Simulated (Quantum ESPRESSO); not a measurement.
# Ta(100) under a row of overlayers, part 7 of 8

Wanted: work-function changes of Ta(100) along a row of adsorbates.

Quantum ESPRESSO 7.5; plane-wave DFT, PBE, GBRV ultrasoft pseudopotentials.

So far. Step 10 (SCF with pw.x, Br overlayer): Inside the slab this potential holds the local part of the pseudopotentials, which can be repulsive at the nuclei; only its value in the vacuum has a meaning of its own. Step 11 (Projections on atomic orbitals, Br overlayer): The atomic orbitals miss 0.1 % of the occupied states; for empty states the projections can miss much more.

## Step 12: Relaxation with pw.x, I overlayer

System of this step: Ta(100), 5 layers, one monolayer of I on hollow sites. The cell holds 6 atoms: 5 Ta and 1 I. Its edges and angles: a = 3.310 Å, b = 3.310 Å, c = 25.620 Å, α = 90.0°, β = 90.0°, γ = 90.0°. It derives from Ta. Vacuum lies along c.

The input, I.relax.in:

```
&control
  prefix = 'I.relax'
  outdir = './out'
  pseudo_dir = './pseudo'
  nstep = 40
  forc_conv_thr = 0.001
  calculation = 'relax'
/
&system
  ibrav = 0
  nat = 6
  ntyp = 2
  ecutwfc = 40
  ecutrho = 200
  occupations = 'smearing'
  smearing = 'mv'
  degauss = 0.02
/
&electrons
  conv_thr = 1e-07
  mixing_beta = 0.4
  electron_maxstep = 120
  mixing_mode = 'local-TF'
/
&ions
/
ATOMIC_SPECIES
  Ta  180.9479  ta_pbe_v1.uspp.F.UPF
  I   126.9045  i_pbe_v1.uspp.F.UPF
CELL_PARAMETERS angstrom
  3.31000000000000 0.00000000000000 0.00000000000000
  0.00000000000000 3.31000000000000 0.00000000000000
  0.00000000000000 0.00000000000000 25.62000000000000
ATOMIC_POSITIONS crystal
  Ta  0.000000000000 0.000000000000 0.323965651835 0 0 0
  Ta  0.500000000000 0.500000000000 0.388563622170 0 0 0
  Ta  0.000000000000 0.000000000000 0.453161592506 0 0 0
  Ta  0.500000000000 0.500000000000 0.517759562842
  Ta  0.000000000000 0.000000000000 0.582357533177
  I   0.500000000000 0.500000000000 0.661102126939
K_POINTS automatic
  8 8 1 0 0 0
```

Command:

```console
$ OMP_NUM_THREADS=1 mpirun -n 4 pw.x -nk 4 -in I.relax.in > I.relax.out
```

What it wrote:

```text
[banner, memory and clock lines left out]
Program PWSCF v.7.5 starts
[...]
Message from routine setup:
[...]
number of electrons       =        72.00
     number of Kohn-Sham states=           43
     kinetic-energy cutoff     =      40.0000  Ry
     charge density cutoff     =     200.0000  Ry
[...]
number of k points=    15  Marzari-Vanderbilt smearing, width (Ry)=  0.0200
[...]
Dense  grid:    90381 G-vectors     FFT dimensions: (  30,  30, 225)
[...]
negative rho (up, down):  4.731E-01 0.000E+00
     Starting wfcs are   69 randomized atomic wfcs
[...]
negative rho (up, down):  4.778E-01 0.000E+00
[...]
estimated scf accuracy    <       7.68955198 Ry
[...]
negative rho (up, down):  4.892E-01 0.000E+00
[...]
estimated scf accuracy    <       3.93366631 Ry
[...]
negative rho (up, down):  4.895E-01 0.000E+00
[...]
estimated scf accuracy    <       2.16692678 Ry
[...]
negative rho (up, down):  4.920E-01 0.000E+00
[...]
estimated scf accuracy    <       3.65190126 Ry
[...]
negative rho (up, down):  4.910E-01 0.000E+00
[...]
estimated scf accuracy    <       1.67800316 Ry
[...]
negative rho (up, down):  4.908E-01 0.000E+00
[...]
estimated scf accuracy    <       0.21621318 Ry
[...]
negative rho (up, down):  4.914E-01 0.000E+00
[...]
estimated scf accuracy    <       0.18813928 Ry
[...]
negative rho (up, down):  4.905E-01 0.000E+00
[...]
estimated scf accuracy    <       0.11300615 Ry
[...]
negative rho (up, down):  4.906E-01 0.000E+00
[...]
estimated scf accuracy    <       0.03676328 Ry
[...]
negative rho (up, down):  4.912E-01 0.000E+00
[...]
estimated scf accuracy    <       0.04262026 Ry
[...]
negative rho (up, down):  4.915E-01 0.000E+00
[...]
estimated scf accuracy    <       0.00638016 Ry
[...]
negative rho (up, down):  4.914E-01 0.000E+00
[...]
estimated scf accuracy    <       0.01382305 Ry
[...]
negative rho (up, down):  4.938E-01 0.000E+00
[...]
estimated scf accuracy    <       0.00137946 Ry
[...]
negative rho (up, down):  4.923E-01 0.000E+00
[...]
estimated scf accuracy    <       0.00075710 Ry
[...]
negative rho (up, down):  4.928E-01 0.000E+00
[...]
estimated scf accuracy    <       0.00031816 Ry
[...]
negative rho (up, down):  4.921E-01 0.000E+00
[...]
estimated scf accuracy    <       0.00003416 Ry
[...]
negative rho (up, down):  4.917E-01 0.000E+00
[...]
estimated scf accuracy    <       0.00001172 Ry
[...]
negative rho (up, down):  4.917E-01 0.000E+00
[...]
estimated scf accuracy    <       0.00000434 Ry
[...]
negative rho (up, down):  4.917E-01 0.000E+00
[...]
estimated scf accuracy    <       0.00000151 Ry
[...]
negative rho (up, down):  4.917E-01 0.000E+00
[...]
estimated scf accuracy    <       0.00000035 Ry
[...]
negative rho (up, down):  4.917E-01 0.000E+00
[...]
estimated scf accuracy    <       0.00000021 Ry
[...]
negative rho (up, down):  4.917E-01 0.000E+00
[...]
the Fermi energy is     4.9751 ev
!    total energy              =    -774.85876963 Ry
     estimated scf accuracy    <       0.00000002 Ry
     smearing contrib. (-TS)   =      -0.00169568 Ry
     internal energy E=F+TS    =    -774.85707395 Ry
[...]
one-electron contribution =   -5386.80675131 Ry
     hartree contribution      =    2695.17130913 Ry
     xc contribution           =    -259.43234907 Ry
     ewald contribution        =    2176.21071730 Ry
     convergence has been achieved in  22 iterations
     negative rho (up, down):  4.917E-01 0.000E+00
[...]
Total force =     0.020587     Total SCF correction =     0.000286
[...]
negative rho (up, down):  4.916E-01 0.000E+00
[...]
negative rho (up, down):  4.916E-01 0.000E+00
[...]
estimated scf accuracy    <       0.00019433 Ry
[...]
negative rho (up, down):  4.916E-01 0.000E+00
[...]
estimated scf accuracy    <       0.00005862 Ry
[...]
negative rho (up, down):  4.916E-01 0.000E+00
[...]
estimated scf accuracy    <       0.00002597 Ry
[...]
negative rho (up, down):  4.916E-01 0.000E+00
[...]
estimated scf accuracy    <       0.00000614 Ry
[...]
negative rho (up, down):  4.916E-01 0.000E+00
[...]
estimated scf accuracy    <       0.00000143 Ry
[...]
negative rho (up, down):  4.916E-01 0.000E+00
[...]
estimated scf accuracy    <       0.00000028 Ry
[...]
negative rho (up, down):  4.916E-01 0.000E+00
[...]
estimated scf accuracy    <       0.00000020 Ry
[...]
negative rho (up, down):  4.916E-01 0.000E+00
[...]
estimated scf accuracy    <       0.00000016 Ry
[...]
negative rho (up, down):  4.916E-01 0.000E+00
[...]
the Fermi energy is     4.9817 ev
!    total energy              =    -774.85916888 Ry
     estimated scf accuracy    <       0.00000002 Ry
     smearing contrib. (-TS)   =      -0.00177461 Ry
     internal energy E=F+TS    =    -774.85739427 Ry
[...]
one-electron contribution =   -5387.98129744 Ry
     hartree contribution      =    2695.76899593 Ry
     xc contribution           =    -259.43554706 Ry
     ewald contribution        =    2176.79045430 Ry
     convergence has been achieved in   9 iterations
     negative rho (up, down):  4.916E-01 0.000E+00
[...]
Total force =     0.018379     Total SCF correction =     0.000377
[...]
WARNING: bfgs curvature condition failed, Theta= 0.903
[...]
negative rho (up, down):  4.913E-01 0.000E+00
[...]
negative rho (up, down):  4.913E-01 0.000E+00
[...]
estimated scf accuracy    <       0.00017138 Ry
[...]
negative rho (up, down):  4.913E-01 0.000E+00
[...]
estimated scf accuracy    <       0.00006455 Ry
[...]
negative rho (up, down):  4.913E-01 0.000E+00
[...]
estimated scf accuracy    <       0.00002516 Ry
[...]
negative rho (up, down):  4.913E-01 0.000E+00
[...]
estimated scf accuracy    <       0.00000806 Ry
[...]
negative rho (up, down):  4.913E-01 0.000E+00
[...]
estimated scf accuracy    <       0.00000046 Ry
[...]
negative rho (up, down):  4.913E-01 0.000E+00
[...]
estimated scf accuracy    <       0.00000043 Ry
[...]
negative rho (up, down):  4.913E-01 0.000E+00
[...]
estimated scf accuracy    <       0.00000011 Ry
[...]
negative rho (up, down):  4.913E-01 0.000E+00
[...]
estimated scf accuracy    <       0.00000008 Ry
[...]
negative rho (up, down):  4.913E-01 0.000E+00
[...]
estimated scf accuracy    <       0.00000002 Ry
[...]
estimated scf accuracy    <       0.00000574 Ry
[...]
negative rho (up, down):  4.923E-01 0.000E+00
[...]
estimated scf accuracy    <       0.00000071 Ry
[...]
negative rho (up, down):  4.923E-01 0.000E+00
[...]
estimated scf accuracy    <       0.00000052 Ry
[...]
negative rho (up, down):  4.924E-01 0.000E+00
[...]
estimated scf accuracy    <       0.00000016 Ry
[...]
negative rho (up, down):  4.924E-01 0.000E+00
[...]
estimated scf accuracy    <       0.00000013 Ry
[...]
negative rho (up, down):  4.924E-01 0.000E+00
[...]
estimated scf accuracy    <       0.00000006 Ry
[...]
negative rho (up, down):  4.924E-01 0.000E+00
[...]
estimated scf accuracy    <       0.00000002 Ry
[...]
negative rho (up, down):  4.924E-01 0.000E+00
[...]
estimated scf accuracy    <          7.6E-09 Ry
[...]
negative rho (up, down):  4.924E-01 0.000E+00
[...]
estimated scf accuracy    <          6.3E-09 Ry
[...]
negative rho (up, down):  4.924E-01 0.000E+00
[...]
the Fermi energy is     5.0177 ev
!    total energy              =    -774.86058321 Ry
     estimated scf accuracy    <          2.2E-09 Ry
     smearing contrib. (-TS)   =      -0.00195454 Ry
     internal energy E=F+TS    =    -774.85862867 Ry
[...]
one-electron contribution =   -5395.41393055 Ry
     hartree contribution      =    2699.53347682 Ry
     xc contribution           =    -259.45198978 Ry
     ewald contribution        =    2180.47381483 Ry
     convergence has been achieved in  14 iterations
     negative rho (up, down):  4.924E-01 0.000E+00
[...]
Total force =     0.013094     Total SCF correction =     0.000093
[...]
negative rho (up, down):  4.936E-01 0.000E+00
[...]
negative rho (up, down):  4.936E-01 0.000E+00
[...]
estimated scf accuracy    <       0.00118638 Ry
[...]
negative rho (up, down):  4.935E-01 0.000E+00
[...]
estimated scf accuracy    <       0.00053318 Ry
[...]
negative rho (up, down):  4.935E-01 0.000E+00
[...]
estimated scf accuracy    <       0.00020797 Ry
[...]
negative rho (up, down):  4.934E-01 0.000E+00
[...]
estimated scf accuracy    <       0.00002914 Ry
[...]
negative rho (up, down):  4.934E-01 0.000E+00
[...]
estimated scf accuracy    <       0.00000892 Ry
[...]
negative rho (up, down):  4.934E-01 0.000E+00
[...]
estimated scf accuracy    <       0.00000084 Ry
[...]
negative rho (up, down):  4.934E-01 0.000E+00
[...]
estimated scf accuracy    <       0.00000102 Ry
[...]
negative rho (up, down):  4.934E-01 0.000E+00
[...]
estimated scf accuracy    <       0.00000046 Ry
[...]
negative rho (up, down):  4.935E-01 0.000E+00
[...]
estimated scf accuracy    <       0.00000036 Ry
[...]
negative rho (up, down):  4.935E-01 0.000E+00
[...]
estimated scf accuracy    <       0.00000028 Ry
[...]
negative rho (up, down):  4.935E-01 0.000E+00
[...]
estimated scf accuracy    <       0.00000004 Ry
[...]
negative rho (up, down):  4.935E-01 0.000E+00
[...]
estimated scf accuracy    <       0.00000001 Ry
[...]
negative rho (up, down):  4.935E-01 0.000E+00
[...]
estimated scf accuracy    <       0.00000002 Ry
[...]
negative rho (up, down):  4.935E-01 0.000E+00
[...]
the Fermi energy is     5.0407 ev
!    total energy              =    -774.86124928 Ry
     estimated scf accuracy    <          2.9E-09 Ry
     smearing contrib. (-TS)   =      -0.00192107 Ry
     internal energy E=F+TS    =    -774.85932821 Ry
[...]
one-electron contribution =   -5401.37937366 Ry
     hartree contribution      =    2702.54810908 Ry
     xc contribution           =    -259.46408699 Ry
     ewald contribution        =    2183.43602335 Ry
     convergence has been achieved in  14 iterations
     negative rho (up, down):  4.935E-01 0.000E+00
[...]
Total force =     0.012479     Total SCF correction =     0.000113
[...]
negative rho (up, down):  4.933E-01 0.000E+00
[...]
negative rho (up, down):  4.932E-01 0.000E+00
[...]
estimated scf accuracy    <       0.00205605 Ry
[...]
negative rho (up, down):  4.932E-01 0.000E+00
[...]
estimated scf accuracy    <       0.00092361 Ry
[...]
negative rho (up, down):  4.931E-01 0.000E+00
[...]
estimated scf accuracy    <       0.00039073 Ry
[...]
negative rho (up, down):  4.931E-01 0.000E+00
[...]
estimated scf accuracy    <       0.00003629 Ry
[...]
negative rho (up, down):  4.931E-01 0.000E+00
[...]
estimated scf accuracy    <       0.00001130 Ry
[...]
negative rho (up, down):  4.931E-01 0.000E+00
[...]
estimated scf accuracy    <       0.00000192 Ry
[...]
negative rho (up, down):  4.931E-01 0.000E+00
[...]
estimated scf accuracy    <       0.00000136 Ry
[...]
negative rho (up, down):  4.931E-01 0.000E+00
[...]
estimated scf accuracy    <       0.00000148 Ry
[...]
negative rho (up, down):  4.931E-01 0.000E+00
[...]
estimated scf accuracy    <       0.00000043 Ry
[...]
negative rho (up, down):  4.931E-01 0.000E+00
[...]
estimated scf accuracy    <       0.00000007 Ry
[...]
negative rho (up, down):  4.932E-01 0.000E+00
[...]
estimated scf accuracy    <       0.00000004 Ry
[...]
negative rho (up, down):  4.932E-01 0.000E+00
[...]
estimated scf accuracy    <       0.00000003 Ry
[...]
negative rho (up, down):  4.932E-01 0.000E+00
[...]
estimated scf accuracy    <       0.00000003 Ry
[...]
negative rho (up, down):  4.932E-01 0.000E+00
[...]
the Fermi energy is     5.0882 ev
!    total energy              =    -774.86227088 Ry
     estimated scf accuracy    <          8.3E-10 Ry
     smearing contrib. (-TS)   =      -0.00142439 Ry
     internal energy E=F+TS    =    -774.86084649 Ry
[...]
one-electron contribution =   -5424.20979885 Ry
     hartree contribution      =    2714.03408719 Ry
     xc contribution           =    -259.50354609 Ry
     ewald contribution        =    2194.81841126 Ry
     convergence has been achieved in  12 iterations
     negative rho (up, down):  4.920E-01 0.000E+00
[...]
Total force =     0.011421     Total SCF correction =     0.000082
[...]
negative rho (up, down):  4.915E-01 0.000E+00
[...]
negative rho (up, down):  4.915E-01 0.000E+00
[...]
estimated scf accuracy    <       0.00060879 Ry
[...]
negative rho (up, down):  4.915E-01 0.000E+00
[...]
estimated scf accuracy    <       0.00011029 Ry
[...]
negative rho (up, down):  4.915E-01 0.000E+00
[...]
estimated scf accuracy    <       0.00000389 Ry
[...]
negative rho (up, down):  4.915E-01 0.000E+00
[...]
estimated scf accuracy    <       0.00000119 Ry
[...]
negative rho (up, down):  4.915E-01 0.000E+00
[...]
estimated scf accuracy    <       0.00000030 Ry
[...]
negative rho (up, down):  4.915E-01 0.000E+00
[...]
estimated scf accuracy    <       0.00000008 Ry
[...]
negative rho (up, down):  4.915E-01 0.000E+00
[...]
estimated scf accuracy    <          6.8E-09 Ry
[...]
negative rho (up, down):  4.915E-01 0.000E+00
[...]
estimated scf accuracy    <          1.8E-09 Ry
[...]
negative rho (up, down):  4.915E-01 0.000E+00
[...]
the Fermi energy is     5.0875 ev
!    total energy              =    -774.86247422 Ry
     estimated scf accuracy    <          5.3E-10 Ry
     smearing contrib. (-TS)   =      -0.00138687 Ry
     internal energy E=F+TS    =    -774.86108735 Ry
[...]
one-electron contribution =   -5429.16039461 Ry
     hartree contribution      =    2716.51183227 Ry
     xc contribution           =    -259.50669221 Ry
     ewald contribution        =    2197.29416720 Ry
     convergence has been achieved in   9 iterations
     negative rho (up, down):  4.915E-01 0.000E+00
[...]
Total force =     0.008373     Total SCF correction =     0.000033
[...]
negative rho (up, down):  4.905E-01 0.000E+00
[...]
negative rho (up, down):  4.905E-01 0.000E+00
[...]
```

Wall time 10 min (4 MPI ranks of Intel Xeon Platinum 8559C (Emerald Rapids), shared host); peak memory 1.1 GiB.

Step by step:

```csv
step,energy less that of the first step (eV),largest force (eV/Å)
1,0.0000,0.4246
2,-0.0054,0.4074
3,-0.0105,0.3885
4,-0.0168,0.3629
5,-0.0247,0.3254
6,-0.0337,0.2662
7,-0.0422,0.3017
8,-0.0453,0.3429
9,-0.0476,0.2826
10,-0.0504,0.1847
11,-0.0531,0.1427
12,-0.0543,0.1562
13,-0.0550,0.1453
14,-0.0559,0.1228
15,-0.0569,0.0833
16,-0.0576,0.0205
```

The atoms that moved most (Å):

```csv
atom,dx,dy,dz,length
I6,0.000,0.000,-0.240,0.240
Ta5,0.000,0.000,-0.034,0.034
Ta4,0.000,0.000,-0.007,0.007
```

The relaxation lowers the energy by 10 meV an atom. On the free atoms the largest force ends at 0.020 eV/Å.

Read from the output:

| Item | Value |
| --- | --- |
| free energy | -10542.5483 eV |
| Fermi energy | 5.084 eV |

(Part 7 of 8 ends here.)

[Logs are printed without paths, hosts, clocks, repeated set-up lines and the standing remarks that a program may print on its own settings, such as how far it seeks lower states.]

[Hosts, paths, dates, database ids (printed as entryN), source tags and the programs' standing remarks are cut or masked in the printed files.]

[Maps of the electrostatic potential energy from the unnamed code leave out the sawtooth potential of an applied field or a dipole correction, so their vacuum need not be flat; planar profiles and work functions include it.]
